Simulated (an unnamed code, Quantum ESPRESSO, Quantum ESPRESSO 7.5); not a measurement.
**Evanescent states of CaF2, fluorite type, lattice constant set to 5.39 Å**

Wanted: the complex band structure of CaF2, fluorite type, lattice constant set to 5.39 Å, as for a tunnel barrier.

Calculated with Quantum ESPRESSO 7.5; plane-wave DFT, LDA, GBRV ultrasoft pseudopotentials (cross-check by the unnamed code with PAW datasets).

## 1. The structure

Symmetry: Fm-3m, No. 225, cubic system. Conventional cell: a = 5.390 Å, b = 5.390 Å, c = 5.390 Å, α = 90.00°, β = 90.00°, γ = 90.00°. Ca has 8 F at 2.33 Å nearest. F has 4 Ca at 2.33 Å nearest. Farther neighbours and most contacts between anions are not listed.

## 2. Self-consistent run

pwcond needs a cell whose third axis lies along the current and stands perpendicular to the other two.

scf.in reads:

```
&control
  prefix = 'scf'
  outdir = './out'
  pseudo_dir = './pseudo'
  calculation = 'scf'
  tprnfor = .true.
/
&system
  ibrav = 0
  nat = 6
  ntyp = 2
  ecutwfc = 40
  ecutrho = 200
  occupations = 'fixed'
  nbnd = 28
/
&electrons
  conv_thr = 1e-09
  mixing_beta = 0.6
  electron_maxstep = 120
/
ATOMIC_SPECIES
  Ca  40.0780  ca_lda_v1.uspp.F.UPF
  F   18.9984  f_lda_v1.4.uspp.F.UPF
CELL_PARAMETERS angstrom
  3.81130555059549 0.00000000000000 0.00000000000000
  0.00000000000000 3.81130555059549 0.00000000000000
  0.00000000000000 0.00000000000000 5.39000000000000
ATOMIC_POSITIONS crystal
  Ca  0.000000000000 0.000000000000 0.000000000000
  F   0.500000000000 0.000000000000 0.250000000000
  F   0.000000000000 0.500000000000 0.250000000000
  Ca  0.500000000000 0.500000000000 0.500000000000
  F   0.500000000000 0.000000000000 0.750000000000
  F   0.000000000000 0.500000000000 0.750000000000
K_POINTS automatic
  6 6 6 0 0 0
```

Run with:

```sh
$ OMP_NUM_THREADS=1 mpirun -n 2 pw.x -nk 2 -in scf.in > scf.out
```

Log:

```text
Program PWSCF v.7.5 starts
[citation notice left out]

     Parallel version (MPI & OpenMP), running on       2 processor cores
     Number of MPI processes:                 2
     Threads/MPI process:                     1

     MPI processes distributed on     1 nodes
[...]
Current dimensions of program PWSCF are:
     Max number of different atomic species (ntypx) = 10
     Max number of k-points (npk) =  40000
     Max angular momentum in pseudopotentials (lmaxx) =  4
     Found identity + ( -0.5000 -0.5000 -0.5000) symmetry
     This is a supercell, fractional translations are disabled
     Message from routine setup:
     using ibrav=0 with symmetry is DISCOURAGED, use correct ibrav instead

     K-points division:     npool     =       2
     Subspace diagonalization in iterative solution of the eigenvalue problem:
     a serial algorithm will be used

     G-vector sticks info
     --------------------
     sticks:   dense  smooth     PW     G-vecs:    dense   smooth      PW
     Sum         829     665    197                25265    18169    3043

     Using Slab Decomposition

     bravais-lattice index     =            0
     lattice parameter (alat)  =       7.2023  a.u.
     unit-cell volume          =     528.3636 (a.u.)^3
     number of atoms/cell      =            6
     number of atomic types    =            2
     number of electrons       =        48.00
     number of Kohn-Sham states=           28
     kinetic-energy cutoff     =      40.0000  Ry
     charge density cutoff     =     200.0000  Ry
     scf convergence threshold =      1.0E-09
     mixing beta               =       0.6000
     number of iterations used =            8  plain     mixing
     Exchange-correlation=  SLA  PZ   NOGX NOGC
                           (   1   1   0   0   0   0   0)

     celldm(1)=   7.202324  celldm(2)=   0.000000  celldm(3)=   0.000000
     celldm(4)=   0.000000  celldm(5)=   0.000000  celldm(6)=   0.000000

     crystal axes: (cart. coord. in units of alat)
               a(1) = (   1.000000   0.000000   0.000000 )
               a(2) = (   0.000000   1.000000   0.000000 )
               a(3) = (   0.000000   0.000000   1.414214 )

     reciprocal axes: (cart. coord. in units 2 pi/alat)
               b(1) = (  1.000000  0.000000  0.000000 )
               b(2) = (  0.000000  1.000000  0.000000 )
               b(3) = (  0.000000  0.000000  0.707107 )

     PseudoPot. # 1 for Ca read from file:
     ./pseudo/ca_lda_v1.uspp.F.UPF
     Pseudo is Ultrasoft + core correction, Zval = 10.0
     Generated by new atomic code, or converted to UPF format
     Using radial grid of  845 points,  6 beta functions with:
                l(1) =   0
                l(2) =   0
                l(3) =   1
                l(4) =   1
                l(5) =   2
                l(6) =   2
     Q(r) pseudized with  8 coefficients,  rinner =    1.500   1.500   1.500
                                                       1.500   1.500

     PseudoPot. # 2 for F  read from file:
     ./pseudo/f_lda_v1.4.uspp.F.UPF
     Pseudo is Ultrasoft, Zval =  7.0
     Generated by new atomic code, or converted to UPF format
     Using radial grid of  799 points,  4 beta functions with:
                l(1) =   0
                l(2) =   0
                l(3) =   1
                l(4) =   1
     Q(r) pseudized with  8 coefficients,  rinner =    0.950   0.950   0.950

     atomic species   valence    mass     pseudopotential
     Ca               10.00    40.07800     Ca( 1.00)
     F                 7.00    18.99840     F ( 1.00)

     16 Sym. Ops., with inversion, found

   Cartesian axes

     site n.     atom                  positions (alat units)
         1        Ca     tau(   1) = (   0.0000000   0.0000000   0.0000000  )
         2        F      tau(   2) = (   0.5000000   0.0000000   0.3535534  )
         3        F      tau(   3) = (   0.0000000   0.5000000   0.3535534  )
         4        Ca     tau(   4) = (   0.5000000   0.5000000   0.7071068  )
         5        F      tau(   5) = (   0.5000000   0.0000000   1.0606602  )
         6        F      tau(   6) = (   0.0000000   0.5000000   1.0606602  )

     number of k points=    40
                       cart. coord. in units 2pi/alat
        k(    1) = (   0.0000000   0.0000000   0.0000000), wk =   0.0092593
        k(    2) = (   0.0000000   0.0000000   0.1178511), wk =   0.0185185
        k(    3) = (   0.0000000   0.0000000   0.2357023), wk =   0.0185185
        k(    4) = (   0.0000000   0.0000000  -0.3535534), wk =   0.0092593
        k(    5) = (   0.0000000   0.1666667   0.0000000), wk =   0.0370370
        k(    6) = (   0.0000000   0.1666667   0.1178511), wk =   0.0740741
        k(    7) = (   0.0000000   0.1666667   0.2357023), wk =   0.0740741
        k(    8) = (   0.0000000   0.1666667  -0.3535534), wk =   0.0370370
        k(    9) = (   0.0000000   0.3333333   0.0000000), wk =   0.0370370
        k(   10) = (   0.0000000   0.3333333   0.1178511), wk =   0.0740741
[...]
k(   40) = (  -0.5000000  -0.5000000  -0.3535534), wk =   0.0092593

     Dense  grid:    25265 G-vectors     FFT dimensions: (  36,  36,  45)

     Smooth grid:    18169 G-vectors     FFT dimensions: (  30,  30,  45)

     Estimated max dynamical RAM per process >      78.08 MB

     Estimated total dynamical RAM >     149.99 MB

     Check: negative core charge=   -0.000001

     Initial potential from superposition of free atoms

     starting charge      47.9905, renormalised to      48.0000
     Starting wfcs are   36 randomized atomic wfcs

     total cpu time spent up to now is        1.0 secs

     per-process dynamical memory:    44.2 Mb

     Self-consistent Calculation

     iteration #  1     ecut=    40.00 Ry     beta= 0.60
     Davidson diagonalization with overlap
     ethr =  1.00E-02,  avg # of iterations =  2.0

     total cpu time spent up to now is        2.4 secs

     total energy              =    -344.94806413 Ry
     estimated scf accuracy    <       0.60381323 Ry

     iteration #  2     ecut=    40.00 Ry     beta= 0.60
[...]
total energy              =    -345.12660100 Ry
     estimated scf accuracy    <       0.32611011 Ry

     iteration #  3     ecut=    40.00 Ry     beta= 0.60
[...]
total energy              =    -345.18412125 Ry
     estimated scf accuracy    <       0.00509291 Ry

     iteration #  4     ecut=    40.00 Ry     beta= 0.60
[...]
total energy              =    -345.18505945 Ry
     estimated scf accuracy    <       0.00283684 Ry

     iteration #  5     ecut=    40.00 Ry     beta= 0.60
[...]
total energy              =    -345.18565743 Ry
     estimated scf accuracy    <       0.00000682 Ry

     iteration #  6     ecut=    40.00 Ry     beta= 0.60
[...]
total energy              =    -345.18566561 Ry
     estimated scf accuracy    <       0.00000259 Ry

     iteration #  7     ecut=    40.00 Ry     beta= 0.60
[...]
total energy              =    -345.18566469 Ry
     estimated scf accuracy    <       0.00000167 Ry

     iteration #  8     ecut=    40.00 Ry     beta= 0.60
[...]
total energy              =    -345.18566517 Ry
     estimated scf accuracy    <       0.00000013 Ry

     iteration #  9     ecut=    40.00 Ry     beta= 0.60
[...]
total energy              =    -345.18566517 Ry
     estimated scf accuracy    <       0.00000002 Ry

     iteration # 10     ecut=    40.00 Ry     beta= 0.60
[...]
End of self-consistent calculation

          k = 0.0000 0.0000 0.0000 (  2277 PWs)   bands (ev):

   -31.9957 -31.9350 -16.7257 -16.3161 -15.7927 -15.4364 -13.3142 -13.3142
   -13.1797 -13.1797 -13.1796 -12.3844   0.3937   1.0368   1.0368   1.0368
     1.5955   1.5955   2.9357   2.9357   3.0651   3.0651   3.0651   3.3324
    10.4700  11.3126  12.5234  12.5236

          k = 0.0000 0.0000 0.1179 (  2265 PWs)   bands (ev):

   -31.9917 -31.9391 -16.7025 -16.3490 -15.7699 -15.4614 -13.3053 -13.3053
   -13.1888 -13.1888 -13.1229 -12.4356   0.5412   1.0623   1.0623   1.1687
     1.5401   1.5401   2.8365   2.9655   2.9655   3.0714   3.0714   3.1483
    10.7249  11.4051  12.5061  12.5839

          k = 0.0000 0.0000 0.2357 (  2256 PWs)   bands (ev):

   -31.9806 -31.9502 -16.6366 -16.4339 -15.7070 -15.5290 -13.2808 -13.2808
   -13.2136 -13.2136 -12.9714 -12.5763   0.9600   1.1384   1.1384   1.4083
     1.4083   1.5416   2.2653   2.6745   3.0250   3.0250   3.0797   3.0797
    11.3836  11.6420  12.4474  12.7546

          k = 0.0000 0.0000-0.3536 (  2236 PWs)   bands (ev):

   -31.9654 -31.9654 -16.5400 -16.5399 -15.6191 -15.6191 -13.2473 -13.2473
   -13.2473 -13.2473 -12.7712 -12.7712   1.2603   1.2603   1.2603   1.2603
     1.5767   1.5767   2.0840   2.0840   3.0684   3.0684   3.0684   3.0684
    11.8483  11.8483  12.7920  12.7924

          k = 0.0000 0.1667 0.0000 (  2271 PWs)   bands (ev):

   -31.9879 -31.9353 -16.6293 -16.3750 -15.9498 -15.4915 -13.3019 -13.1902
   -13.1853 -13.1717 -13.0863 -12.4770   0.5383   1.0810   1.1510   1.2321
     1.5328   1.6595   2.7822   2.7940   2.9100   2.9216   3.0777   3.2863
    10.9550  11.4524  12.5365  12.5965

          k = 0.0000 0.1667 0.1179 (  2264 PWs)   bands (ev):

   -31.9844 -31.9388 -16.6161 -16.3965 -15.9195 -15.5224 -13.2941 -13.1932
   -13.1932 -13.1718 -13.0391 -12.5173   0.6766   1.1702   1.1702   1.2825
     1.5044   1.6026   2.7373   2.8292   2.9160   2.9315   2.9315   3.1124
    11.1648  11.5391  12.5874  12.5875

[...]
highest occupied, lowest unoccupied level (ev):     3.3324   10.4700

!    total energy              =    -345.18566517 Ry
     estimated scf accuracy    <          1.2E-10 Ry

     The total energy is the sum of the following terms:
     one-electron contribution =    -131.70882898 Ry
     hartree contribution      =      90.36716413 Ry
     xc contribution           =     -60.53272004 Ry
     ewald contribution        =    -243.31128028 Ry

     convergence has been achieved in  10 iterations

     Forces acting on atoms (cartesian axes, Ry/au):

     atom    1 type  1   force =     0.00000000    0.00000000    0.00000000
     atom    2 type  2   force =     0.00000000    0.00000000   -0.00000166
     atom    3 type  2   force =     0.00000000    0.00000000   -0.00000166
     atom    4 type  1   force =     0.00000000    0.00000000    0.00000000
     atom    5 type  2   force =     0.00000000    0.00000000    0.00000166
     atom    6 type  2   force =     0.00000000    0.00000000    0.00000166

     Total force =     0.000003     Total SCF correction =     0.000000

[...]
=------------------------------------------------------------------------------=
   JOB DONE.
=------------------------------------------------------------------------------=
```

The job ended after 19 s (2 MPI ranks of Arm Neoverse V2, shared host; peak memory 0.18 GiB).

Read from the output:

| Property | Result |
| --- | --- |
| free energy | -4696.4902 eV |
| valence top, on the run's zero | 3.332 eV |
| conduction bottom, on the run's zero | 10.47 eV |
| gap by band count | 7.138 eV |

The run needed 10 iterations to bring the estimated error under 1e-09 Ry.

[end of part 1 of 4]

[Logs are printed without paths, hosts, clocks, repeated set-up lines and the standing remarks that a program may print on its own settings, such as how far it seeks lower states.]

[Hosts, paths, dates, database ids (printed as entryN), source tags and the programs' standing remarks are cut or masked in the printed files.]

[Maps of the electrostatic potential energy from the unnamed code leave out the sawtooth potential of an applied field or a dipole correction, so their vacuum need not be flat; planar profiles and work functions include it.]
